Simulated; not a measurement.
## Cs on Al(111), bridge start, 2x2 cell: work function, bands and core levels

Wanted: core-level shifts and unfolded surface bands for Cs on Al(111), bridge start, 2x2 cell.

Method: DFT, PBE, plane-wave PAW, default files, scalar-relativistic, in the first sound run; inputs show where later runs differ.

### 1. Set-up

The cell holds 4 atoms: 4 Al. Its edges and angles: a = 2.857 Å, b = 2.857 Å, c = 21.997 Å, α = 90.0°, β = 90.0°, γ = 60.0°. It derives from Al. Vacuum lies along c.

### 2. The clean face

The clean face is the reference for what the added atoms change.

The input, input.yaml:

```yaml
crystal:
  lattice:
    - [2.856711396, 0.0, 0.0]
    - [1.428355698, 2.4739846402, 0.0]
    - [0.0, 0.0, 21.9974852626]
  atoms:
    - { symbol: Al, position: [0.0, 0.0, 0.659051937] }
    - { symbol: Al, position: [0.666666667, 0.666666667, 0.553017312] }
    - { symbol: Al, position: [0.333333333, 0.333333333, 0.446982688] }
    - { symbol: Al, position: [0.0, 0.0, 0.340948063] }
kpoints:
  mp_grid: { grid: [18, 18, 1] }
scf:
  occupations: { method: fermi_dirac, width: 0.05 }
  n_extra_bands: 12
hamiltonian:
  xc: pbe
  pseudopotentials: { kind: paw }
output:
  forces: true
  write_potential: true
  volumetric_format: []
  dos:
    projected: true
    de: 0.05
    e_range: [-30, 12]
    method: { smearing: { sigma: 0.1, scheme: gaussian } }
efield:
  axis: 3
  dipole_correction: true
relax:
  f_tol: 0.03
  max_steps: 50
  constraints: [{ sites: [2, 3] }]
```

Started as:

```sh
dft run input.yaml --threads 4 --pin off --max-ram 12288MiB --backend cpu --events-out ev --progress --plain --runs-dir out
```

Numbers of over 12 decimals in the logs are rounded to 6 here.

The program printed:

```text
scf.n_extra_bands = 12 over 6 filled bands (N_el = 12.0): the run solves 18 bands
Engine: dft, x86_64-unknown-linux-gnu
Pseudopotentials: kind: paw
Pseudopotential: Al, paw, valence charge 3, recommended cutoff 420 eV (normal), Al.paw
Functional definition: PBE
  parameter kappa = 0.804
  parameter beta = 0.066725
  exchange = pbe_x(kappa = kappa, mu = beta*pi^2/3)
  correlation = pbe_c(beta = beta)
Crystal: 4 atoms, lattice volume = 155.466 Å³
Basis set: ecut = 420 eV, 3061 PW (Γ), exchange–correlation on 40×40×300 points (8 copies of the dense FFT grid, shifted against one another)
Bands: 18, of which v1, the nominal top of the filled ones, is band 6 counted from 1 (5 counted from 0)
Symmetry: 6 space group operations
k-points: 37 of 324 (time reversal used)
Non-local potential: Al, projectors of the file, l = 0: 2, l = 1: 2, l = 2: 1
PAW form: soft (Blöchl's): semilocal exchange-correlation on the pseudo side does not see the compensation charge
PAW one-centre angular grid: Al, 110 points (default); XC on 64 Gauss nodes
Initial density: superposition of atomic densities (neutral atoms: chi_scale 0, normalization atom), corrected by the library's trained network
Initial wavefunctions: pseudopotential atomic-orbital guess
Functional: x = pbe(κ = 0.804, μ = 0.219515), c = pbe(β = 0.066725)
SCF iter   1: F=—  HF=-2149.258713 eV  |F-HF|=—  |Δ(HF+E_count)|=         —  Δρ=1.41e-3  dr2=3.94e-2  ethr=1.77e-3  p=0.000 e·Å  D=3.01e-14 V/Å  ΔV_dip=-0.00 eV  dr2_dipole=4.37e-8  V_vac-E_F(+/−)=3.98/3.98 eV  ⟨swp⟩=8.9  Hψ=5531  notcnv=0  defer=60
efield: sawtooth ramp at fractional position 0.9500 (placed from the atoms, in the widest stretch of the axis that holds none; the zero of the levels goes with the place), width 0.1000; the density the first Hamiltonian is built on has a dipole p = 0.000 e·Å; the dipole correction subtracts the counter field D = 3.01e-14 V/Å, which shifts the + side's vacuum level by -0.00 eV against the − side's; the planar-averaged density in the ramp window peaks in size at 1.0e-4 e/Å³
preconditioner: auto → LDOS  [metal: Δε(μ)=0.020 eV  Ē_g=9.222 eV  σ=0.050 eV  W_gap=0.10  n_scr=12 (ndim 8)  ℏωp=10.3 eV  f_vac=0.460  D(μ)=2.35/eV (n_scr^D=10)  β→1.0]
SCF iter   2: F=—  HF=-2149.256720 eV  |F-HF|=—  |Δ(HF+E_count)|=   1.99e-3  Δρ=5.84e-4  dr2=1.65e-3  ethr=3.28e-4  p=0.000 e·Å  D=3.67e-7 V/Å  ΔV_dip=-0.00 eV  dr2_dipole=3.10e-8  V_vac-E_F(+/−)=4.06/4.06 eV  ⟨swp⟩=2.3  Hψ=1138  notcnv=0  defer=152
SCF iter   3: F=—  HF=-2149.256719 eV  |F-HF|=—  |Δ(HF+E_count)|=   3.19e-7  Δρ=2.84e-4  dr2=7.99e-4  ethr=1.38e-5  p=-0.000 e·Å  D=-4.98e-7 V/Å  ΔV_dip=0.00 eV  dr2_dipole=4.74e-10  V_vac-E_F(+/−)=4.05/4.05 eV  ⟨swp⟩=2.7  Hψ=806  notcnv=0  defer=154
iter 4 did not close the SCF: its close was put off for the readings that it lacked (scf_convergence_deferred on its scf_iter line)
SCF iter   4: F=-2149.256638 eV  HF=-2149.256644 eV  |F-HF|=6.16e-6  |Δ(HF+E_count)|=   7.53e-5  Δρ=4.38e-5  dr2=1.20e-5  ethr=6.66e-6  p=0.000 e·Å  D=4.13e-8 V/Å  ΔV_dip=-0.00 eV  dr2_dipole=3.88e-11  V_vac-E_F(+/−)=4.05/4.05 eV  ⟨swp⟩=2.0  Hψ=650  notcnv=0  defer=154
iter 5 did not close the SCF: its close was put off for the readings that it lacked (scf_convergence_deferred on its scf_iter line)
SCF iter   5: F=-2149.256645 eV  HF=-2149.256645 eV  |F-HF|=1.73e-7  |Δ(HF+E_count)|=   9.80e-7  Δρ=9.72e-6  dr2=3.26e-7  ethr=1.00e-7  p=0.000 e·Å  D=7.39e-8 V/Å  ΔV_dip=-0.00 eV  dr2_dipole=1.31e-11  V_vac-E_F(+/−)=4.05/4.05 eV  ⟨swp⟩=2.3  Hψ=844  notcnv=0  defer=154
SCF iter   6: F=-2149.256645 eV  HF=-2149.256645 eV  |F-HF|=1.17e-8  |Δ(HF+E_count)|=   2.90e-7  Δρ=2.22e-6  dr2=4.28e-8  ethr=2.71e-9  p=0.000 e·Å  D=3.37e-8 V/Å  ΔV_dip=-0.00 eV  dr2_dipole=2.72e-13  V_vac-E_F(+/−)=4.05/4.05 eV  ⟨swp⟩=13.1  Hψ=4829  notcnv=0
SCF 1 converged in 6 iterations: F = -2149.256645 eV  dr2 = 4.28e-8
  greatest PAW one-centre occupation: 0.464 electrons in one spin orbital (limit 2), on the Al atom at site 3 (counted from 0), in its partial waves of l = 0
relax step   1: F+E_penalty+E_count = -2149.25664547 eV  Δ(F+E_penalty+E_count) = +0.000e0 eV  max|allowed force component| = 1.258e-1 eV/Å  Δτ_max = 0.0000 Å  (6 SCF iters, dr2 threshold 2.25e-5 eV, accepted)
Initial density: handed on by an earlier stage of this run
Initial wavefunctions: those handed on with the density
iter 1 solved again at ethr=1.70e-4 eV; its pass at ethr=3.10e-3 eV (dr2=2.04e-2 eV) is discarded
SCF iter   1: F=—  HF=-2149.260152 eV  |F-HF|=—  |Δ(HF+E_count)|=         —  Δρ=9.79e-4  dr2=2.04e-2  ethr=1.70e-4  p=0.000 e·Å  D=3.33e-8 V/Å  ΔV_dip=-0.00 eV  dr2_dipole=3.78e-3  V_vac-E_F(+/−)=4.04/4.04 eV  ⟨swp⟩=1.9  Hψ=2783  notcnv=0  defer=170
efield: sawtooth ramp at fractional position 0.9500 (handed on by an earlier solve), width 0.1000; the density the first Hamiltonian is built on has a dipole p = 0.000 e·Å; the dipole correction subtracts the counter field D = 3.33e-8 V/Å, which shifts the + side's vacuum level by -0.00 eV against the − side's; the planar-averaged density in the ramp window peaks in size at 3.2e-6 e/Å³
preconditioner: auto → LDOS  [metal: Δε(μ)=0.019 eV  Ē_g=9.219 eV  σ=0.050 eV  W_gap=0.10  n_scr=12 (ndim 8)  ℏωp=10.3 eV  f_vac=0.459  D(μ)=2.31/eV (n_scr^D=10)  β→1.0]
SCF iter   2: F=—  HF=-2149.258723 eV  |F-HF|=—  |Δ(HF+E_count)|=   1.43e-3  Δρ=5.60e-4  dr2=2.00e-3  ethr=1.70e-4  p=-0.000 e·Å  D=-6.16e-5 V/Å  ΔV_dip=0.00 eV  dr2_dipole=4.09e-4  V_vac-E_F(+/−)=4.03/4.03 eV  ⟨swp⟩=2.0  Hψ=657  notcnv=0  defer=170
SCF iter   3: F=—  HF=-2149.258475 eV  |F-HF|=—  |Δ(HF+E_count)|=   2.48e-4  Δρ=2.33e-4  dr2=6.11e-4  ethr=1.67e-5  p=0.000 e·Å  D=1.44e-4 V/Å  ΔV_dip=-0.00 eV  dr2_dipole=5.71e-5  V_vac-E_F(+/−)=4.03/4.03 eV  ⟨swp⟩=2.2  Hψ=835  notcnv=0  defer=170
SCF iter   4: F=—  HF=-2149.258431 eV  |F-HF|=—  |Δ(HF+E_count)|=   4.40e-5  Δρ=2.18e-5  dr2=2.16e-6  ethr=5.09e-6  p=0.000 e·Å  D=1.96e-4 V/Å  ΔV_dip=-0.00 eV  dr2_dipole=7.73e-7  V_vac-E_F(+/−)=4.02/4.03 eV  ⟨swp⟩=1.7  Hψ=652  notcnv=0  defer=170
SCF iter   5: F=-2149.258434 eV  HF=-2149.258434 eV  |F-HF|=2.43e-7  |Δ(HF+E_count)|=   3.20e-6  Δρ=8.48e-6  dr2=4.65e-7  ethr=8.25e-9  p=0.000 e·Å  D=2.20e-4 V/Å  ΔV_dip=-0.00 eV  dr2_dipole=3.29e-9  V_vac-E_F(+/−)=4.02/4.03 eV  ⟨swp⟩=16.1  Hψ=4941  notcnv=0
SCF 2 converged in 5 iterations: F = -2149.258434 eV  dr2 = 4.65e-7
  greatest PAW one-centre occupation: 0.464 electrons in one spin orbital (limit 2), on the Al atom at site 0 (counted from 0), in its partial waves of l = 0
relax step   2: F+E_penalty+E_count = -2149.25843415 eV  Δ(F+E_penalty+E_count) = -1.789e-3 eV  max|allowed force component| = 3.864e-2 eV/Å  Δτ_max = 0.0430 Å  (5 SCF iters, dr2 threshold 9.90e-7 eV, accepted)
SCF iter   1: F=—  HF=-2149.258631 eV  |F-HF|=—  |Δ(HF+E_count)|=         —  Δρ=1.96e-4  dr2=6.71e-4  ethr=3.98e-5  p=0.000 e·Å  D=2.20e-4 V/Å  ΔV_dip=-0.00 eV  dr2_dipole=1.14e-4  V_vac-E_F(+/−)=4.03/4.03 eV  ⟨swp⟩=2.6  Hψ=1719  notcnv=0  defer=166
efield: sawtooth ramp at fractional position 0.9500 (handed on by an earlier solve), width 0.1000; the density the first Hamiltonian is built on has a dipole p = 0.000 e·Å; the dipole correction subtracts the counter field D = 2.20e-4 V/Å, which shifts the + side's vacuum level by -0.00 eV against the − side's; the planar-averaged density in the ramp window peaks in size at 3.0e-6 e/Å³
preconditioner: auto → LDOS  [metal: Δε(μ)=0.036 eV  Ē_g=9.212 eV  σ=0.050 eV  W_gap=0.17  n_scr=12 (ndim 8)  ℏωp=10.3 eV  f_vac=0.460  D(μ)=2.30/eV (n_scr^D=10)  β→1.0]
SCF iter   2: F=—  HF=-2149.258555 eV  |F-HF|=—  |Δ(HF+E_count)|=   7.51e-5  Δρ=1.40e-4  dr2=1.00e-4  ethr=5.59e-6  p=0.000 e·Å  D=2.48e-4 V/Å  ΔV_dip=-0.01 eV  dr2_dipole=1.07e-5  V_vac-E_F(+/−)=4.02/4.03 eV  ⟨swp⟩=1.4  Hψ=1001  notcnv=0  defer=166
SCF iter   3: F=—  HF=-2149.258549 eV  |F-HF|=—  |Δ(HF+E_count)|=   6.76e-6  Δρ=2.71e-5  dr2=1.23e-5  ethr=8.37e-7  p=0.000 e·Å  D=1.56e-4 V/Å  ΔV_dip=-0.00 eV  dr2_dipole=3.29e-6  V_vac-E_F(+/−)=4.02/4.03 eV  ⟨swp⟩=2.5  Hψ=777  notcnv=0  defer=166
SCF iter   4: F=—  HF=-2149.258574 eV  |F-HF|=—  |Δ(HF+E_count)|=   2.52e-5  Δρ=8.01e-6  dr2=1.24e-6  ethr=1.03e-7  p=0.000 e·Å  D=1.22e-4 V/Å  ΔV_dip=-0.00 eV  dr2_dipole=2.57e-7  V_vac-E_F(+/−)=4.02/4.03 eV  ⟨swp⟩=1.5  Hψ=538  notcnv=0  defer=166
SCF iter   5: F=-2149.258574 eV  HF=-2149.258574 eV  |F-HF|=5.14e-9  |Δ(HF+E_count)|=   2.66e-8  Δρ=1.91e-6  dr2=2.39e-8  ethr=8.33e-10  p=0.000 e·Å  D=1.18e-4 V/Å  ΔV_dip=-0.00 eV  dr2_dipole=6.98e-9  V_vac-E_F(+/−)=4.02/4.03 eV  ⟨swp⟩=11.8  Hψ=4066  notcnv=0
SCF 3 converged in 5 iterations: F = -2149.258574 eV  dr2 = 2.39e-8
relax step   3: F+E_penalty+E_count = -2149.25857386 eV  Δ(F+E_penalty+E_count) = -1.397e-4 eV  max|allowed force component| = 3.446e-3 eV/Å  Δτ_max = 0.0055 Å  (5 SCF iters, accepted)
NSCF: frozen V_eff on 37 k-points
the band table was solved once a step of the walk had ended and its energy, with any forces and stress, was formed, with the checks that follow a solve (5967 applications of the Hamiltonian). They found nothing against the state; the energy, forces and stress were not computed again (output.eigenvalues in the input reference)
WARN: The input density's exchange-correlation potential varies sharply where the density is thin. Do not read a vacuum level from v_tot or v_xc, or from such a field of the output density. On a cell that repeats whose density bears no net charge and no dipole along the vacuum's axis use v_es (v_loc + v_h of the components); under efield.dipole_correction with no amplitude use v_es + v_field, which holds any external [...]
SCF converged after 5 iterations
Free energy (F): -2149.258574 eV
Harris-Foulkes:  -2149.258574 eV  (|F-HF|=5.14e-9)
Internal energy: -2149.240118 eV  (E = F + TS)
E sigma→0 (E₀):  -2149.249346 eV
Entropy (-TS):   -0.018456 eV (-4.614 meV/atom)
Fermi energy:    1.109540 eV
Dipole field:    D = -0.000009 V/Å  (p = -0.000008 e·Å, saw-weighted, corrected)
Work function:   Φ+ = 4.0248 eV   Φ− = 4.0246 eV
Levels:          The Fermi level and band energies are counted from a zero that moves with the ramp; work functions are not
--- Per-component energies (eV) ---
  E_band       = -36.810086
  E_kinetic    = 87.737833
  E_local      = -2239.659444  (includes V_loc(G=0)·N_el)
  E_nonlocal   = 41.740702
  E_hartree    = 1100.516787
  E_xc         = -156.907734
  E_vxc        = -113.085475  (∫ρ·V_xc dr)
  E_paw        = -1869.248704  (= ΣΔE_a)
  E_vpaw       = -14.574711  (= ΣTr[D̂ρ^β])
  E_aug_tail   = -0.000009  (compensation charges beyond the density's cutoff)
  E_efield     = 0.000000  (sawtooth field / dipole correction)
  E_vefield    = -0.000002  (∫n·V_field dr)
  E_ewald      = 886.580450
  E_smearing   = -0.018456  (= −TS)
  E_closure    = -0.000000  (closes the sum)
  Σ components = -2149.258574   (vs F -2149.258574, Δ=0.00e0)
--- Forces (eV/Å), atoms counted from 1 ---
  atom   1  Al     0.00000000    -0.00000000     0.00344606
  atom   2  Al    -0.00000000    -0.00000000    -0.00254943
  atom   3  Al     0.00000000     0.00000000     0.02729537
  atom   4  Al     0.00000000     0.00000000    -0.02816865
  max |Σ_I F_I| component: 2.34e-5 eV/Å
--- Band table (eV; the first three rows and the last of 37) ---
  k-point 0: bands = [... 2 lower, -7.0033, -4.7404, -2.2777, 0.6417, 3.2028, 4.6949, 5.0658, 6.6550, ... 8 higher]
  k-point 1: bands = [... 2 lower, -6.9298, -4.6670, -2.2078, 0.7114, 3.2724, 4.7676, 5.1396, 6.7259, ... 8 higher]
  k-point 2: bands = [... 2 lower, -6.7096, -4.4473, -1.9983, 0.9193, 3.4787, 4.9838, 5.3596, 6.9304, ... 8 higher]
  k-point 36: bands = [... 2 lower, -1.8675, -0.9567, -0.9490, -0.8224, 0.4838, 0.4847, 1.5028, 3.0262, ... 8 higher]
--- Relaxed structure (3 steps of the walk, 3 accepted, 0 SCFs on fresh bases) ---
  F+E_penalty+E_count = -2149.25857386 eV   max|allowed force component| = 3.446e-3 eV/Å
  atoms:
    - { symbol: Al, position: [-1.1031570951960613e-18, 0, 0.657762] }
    - { symbol: Al, position: [0.666667, 0.666667, 0.551293] }
    - { symbol: Al, position: [0.333333, 0.333333, 0.446983] }
    - { symbol: Al, position: [0.0, 0.0, 0.340948] }
```

The job ended after 4 s (4 threads of Intel Xeon 6975P-C (Granite Rapids), shared host; peak memory 0.48 GiB).

Step by step:

```
step  energy less that of the first step (eV)  largest force component (eV/Å)
   1                                   0.0000                          0.1258
   2                                  -0.0018                          0.0386
   3                                  -0.0019                          0.0034
```

The run keeps the 6 symmetry operations that it works with, so distortions that break them were not tested.

The atoms that moved most (Å):

```csv
atom,dx,dy,dz,length
Al2,0.000,0.000,-0.038,0.038
Al1,0.000,0.000,-0.028,0.028
```

This step gave:

```
free energy                                    : -2149.2586 eV
energy at zero smearing                        : -2149.2493 eV
smearing term TS                               : 0.01846 eV
Fermi energy                                   : 1.110 eV
symmetry operations                            : 6
zero of energy                                 : Fermi level
share of occupied states in no projected shell : 0.0161 of the occupied states in the window
DOS at the Fermi level                         : 2.296 states/eV/cell
work function, upper face                      : 4.024 eV
work function, lower face                      : 4.026 eV
```

The DOS has structure finer than the step of the table below, so its rows give means over 0.5 eV, whole bins alone (the curve runs from -12.5 to 7.28 eV). Peaks (eV: height): total 2.58: 3.30, 2.98: 3.26, 4.28: 3.81, 5.17: 3.46, 5.67: 3.72, 5.97: 3.90, 6.78: 4.19; Al 3p -2.83: 1.87, -1.62: 1.78, 0.88: 2.19, 2.58: 2.22, 2.98: 2.27, 3.58: 1.97, 4.28: 2.15; Al 3s -5.33: 0.670, -0.03: 0.802, 0.88: 0.725, 1.48: 0.895, 2.27: 0.750, 2.58: 0.697, 3.67: 0.744.

Table of DOS by E, zero at the Fermi level; means over each step; values in states/eV/cell:

```
E (eV)   total    Al 3p   Al 3s
 -11.5       0        0       0
 -11.0  0.0457  0.00893  0.0367
 -10.5   0.296    0.104   0.193
 -10.0   0.333    0.168   0.164
  -9.5   0.578    0.313   0.265
  -9.0   0.597    0.357   0.239
  -8.5   0.567    0.358   0.208
  -8.0   0.865    0.535   0.328
  -7.5   0.863    0.546   0.315
  -7.0   0.994    0.649   0.340
  -6.5   0.824    0.544   0.276
  -6.0    1.15    0.741   0.399
  -5.5    1.21    0.721   0.476
  -5.0    1.26    0.785   0.461
  -4.5    1.21    0.776   0.421
  -4.0    1.35    0.899   0.433
  -3.5    1.27    0.885   0.370
  -3.0    1.81     1.34   0.443
  -2.5    1.61     1.21   0.365
  -2.0    1.24    0.937   0.271
  -1.5    1.67     1.17   0.456
  -1.0    1.55    0.980   0.517
  -0.5    1.63     1.09   0.471
   0.0    2.05     1.30   0.650
   0.5    1.63     1.10   0.429
   1.0    2.12     1.48   0.507
   1.5    1.93     1.19   0.578
   2.0    1.86     1.20   0.476
   2.5    2.41     1.54   0.587
   3.0    2.12     1.42   0.401
   3.5    2.43     1.44   0.572
   4.0    2.61     1.40   0.406
   4.5    2.86     1.53   0.419
   5.0    2.99     1.61   0.438
   5.5    2.94     1.41   0.321
   6.0    3.54     1.59   0.307
   6.5    3.39     1.32   0.325
   7.0    3.21     1.19   0.203
```

Maxima picked by a test of local sharpness, so broad peaks and shoulders can be missing; peaks within 0.45 eV of a curve's cut are left out. Valence peaks, by row:

| photon energy (eV) | binding energy (eV) | height (% of the maximum within 13 eV) | main shell | its share (%) |
| --- | --- | --- | --- | --- |
| 21.2 | 7.05 | 57.63 | Al 3s | 82.95 |
| 21.2 | 5.25 | 82.64 | Al 3s | 83.81 |
| 21.2 | 4.2 | 80.45 | Al 3s | 81.49 |
| 21.2 | 2.9 | 84.2 | Al 3s | 74.97 |
| 21.2 | 1.55 | 88.08 | Al 3s | 76.96 |
| 21.2 | 0.95 | 96.46 | Al 3s | 81.74 |
| 21.2 | 0.25 | 100 | Al 3s | 78.54 |
| 150 | 7 | 51.99 | Al 3p | 50.31 |
| 150 | 5.2 | 73.28 | Al 3s | 50.95 |
| 150 | 4.15 | 75.28 | Al 3p | 53.26 |
| 150 | 2.85 | 90.71 | Al 3p | 62.62 |
| 150 | 1.6 | 92.15 | Al 3p | 60.7 |
| 150 | 0.85 | 91.51 | Al 3p | 54.19 |
| 150 | 0.25 | 100 | Al 3p | 57.82 |
| 1487 | 7.05 | 58.42 | Al 3s | 88.14 |
| 1487 | 5.25 | 84.13 | Al 3s | 88.84 |
| 1487 | 4.2 | 81.27 | Al 3s | 87.14 |
| 1487 | 2.9 | 82.93 | Al 3s | 82.18 |
| 1487 | 1.55 | 87.29 | Al 3s | 83.71 |
| 1487 | 0.95 | 97.17 | Al 3s | 87.3 |
| 1487 | 0.25 | 100 | Al 3s | 84.99 |
| 2984 | 7.05 | 59.51 | Al 3s | 94.42 |
| 2984 | 5.25 | 86.07 | Al 3s | 94.78 |
| 2984 | 4.25 | 82.38 | Al 3s | 93.99 |
| 2984 | 2.9 | 81.47 | Al 3s | 91.32 |
| 2984 | 0.95 | 98.46 | Al 3s | 94.01 |
| 2984 | 0.25 | 100 | Al 3s | 92.82 |
| 8048 | 7.1 | 60.14 | Al 3s | 98.19 |
| 8048 | 5.25 | 87.21 | Al 3s | 98.31 |
| 8048 | 4.25 | 83.01 | Al 3s | 98.04 |
| 8048 | 2.9 | 80.51 | Al 3s | 97.12 |
| 8048 | 0.95 | 99.18 | Al 3s | 98.05 |
| 8048 | 0.2 | 100 | Al 3s | 97.7 |

The planar mean, electrostatic potential oscillates, so the rows of the table below give means over windows of 1 Å about each position, cut where the curve ends. Its maxima inside the range that stand out by 2 % of the span (Å: eV): 8.7: -0.522, 11.0: -0.695, 13.3: -0.506. Its minima: 7.5: -7.29, 9.8: -7.43, 12.2: -7.42, 14.5: -7.28.

From the Fermi level. Table of planar mean, electrostatic potential by z; means over each step:

z (Å), planar mean, electrostatic potential (eV) and a bar from the least value:
```
        0       4.03 ##############################
        1       4.03 ##############################
        2       4.03 ##############################
        3       4.03 ##############################
        4       4.01 ##############################
        5       3.89 ##############################
        6       2.42 ##########################
        7      -5.03 #####
        8      -5.25 #####
        9      -3.11 ##########
       10      -6.82 
       11      -2.28 #############
       12      -6.91 
       13      -2.86 ###########
       14      -5.44 ####
       15      -4.81 ######
       16       2.53 ##########################
       17       3.89 ##############################
       18       4.01 ##############################
       19       4.02 ##############################
       20       4.02 ##############################
       21       4.02 ##############################
```

The spectra weight each projected shell by its atomic cross section (Dirac–Hartree–Slater) and angular factor, for linear light with the analyser at 0° from the polarisation. Broadening, on top of any smearing of the DOS itself: a Gaussian of 0.35 eV and a Lorentzian of 0.05 eV plus 0.08 times the binding energy (full widths), Fermi edge at 300 K. Each atom is damped by exp[−depth/(λ cos θ)], θ = 30° from the normal, λ from the universal curve. Curves are cut 10 eV under the photon energy, above any shell that the free atom's threshold puts out of reach, or at the lower edge of the window: 11.2 eV at 21.2 eV, 12.6 eV at 150 eV, 12.6 eV at 1486.7 eV, 12.6 eV at 2984.3 eV and 12.6 eV at 8047.8 eV. Dipole terms alone, which is rough above 3 keV; no background, satellites or final-state effects.

How the area divides among the shells (%):

| shell | 21.2 eV | 150 eV | 1486.7 eV | 2984.3 eV | 8047.8 eV |
| --- | --- | --- | --- | --- | --- |
| Al 3s | 81.3 | 46.7 | 87.0 | 93.9 | 98.0 |
| Al 3p | 18.7 | 53.3 | 13.0 | 6.1 | 2.0 |

Cross sections used, in Mb an electron:

```
shell  21.2 eV  150 eV  1486.7 eV  2984.3 eV  8047.8 eV
Al 3s     0.15   0.028     3.5e-4     6.3e-5     4.3e-6
Al 3p    0.070   0.018     4.0e-5     3.8e-6     1.0e-7
```

At the Fermi level the DOS is 2.30 states/eV a cell, and on the broadened curves Al 3p holds 60 % of the total there.

[end of part 1 of 7]

[Logs are printed without paths, hosts, clocks, repeated set-up lines and the standing remarks that a program may print on its own settings, such as how far it seeks lower states.]

[Hosts, paths, dates, database ids (printed as entryN), source tags and the programs' standing remarks are cut or masked in the printed files.]

[Maps of the electrostatic potential energy from the program leave out the sawtooth potential of an applied field or a dipole correction, so their vacuum need not be flat; work functions include it.]
